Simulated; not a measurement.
```
! title: SbI3 monolayer in a perpendicular field
! method: plane-wave DFT, PBE-D3(BJ), built-in PAW (set soft_1); PAW set soft_1 (and 1 further level or step)
! program: unnamed code
! settings of one run: cutoff 420 eV, 12×12×1 k-mesh, smearing width 0.02585 eV, 1 layers, stack SbI3 monolayer, PAW set soft 1
! cost: 4 runs, 4.4 min in all on 4 threads of Intel Xeon Platinum 8375C at 2.90GHz (Ice Lake), shared host (the runs of this entry)
! notes: The program’s warnings: xc potential rough in thin density. Semilocal functionals give gaps that are too small, and excitons are not included. Spin-orbit coupling is left out, which matters for the bands of elements this heavy.
! gap without field: 2.19 eV
! ionisation energy, upper face: 6.08 eV
! electron affinity, upper face: 3.89 eV
! equivalent conductor thickness, atoms held: 5.73 Å
CELL_PARAMETERS angstrom
7.40502 0.00000 0.00000
-3.70251 6.41293 0.00000
0.00000 0.00000 21.57850
ATOMIC_POSITIONS crystal
I 0.66234 0.00000 0.41708
I 0.00000 0.66234 0.41708
I 0.33766 0.33766 0.41708
Sb 0.33333 0.66667 0.50000
Sb 0.66667 0.33333 0.50000
I 0.33766 0.00000 0.58292
I 0.00000 0.33766 0.58292
I 0.66234 0.66234 0.58292
```

[Logs are printed without paths, hosts, clocks, repeated set-up lines and the standing remarks that a program may print on its own settings, such as how far it seeks lower states.]

[Hosts, paths, dates, database ids (printed as entryN), source tags and the programs' standing remarks are cut or masked in the printed files.]

[Maps of the electrostatic potential energy from the program leave out the sawtooth potential of an applied field or a dipole correction, so their vacuum need not be flat; planar profiles and work functions include it.]
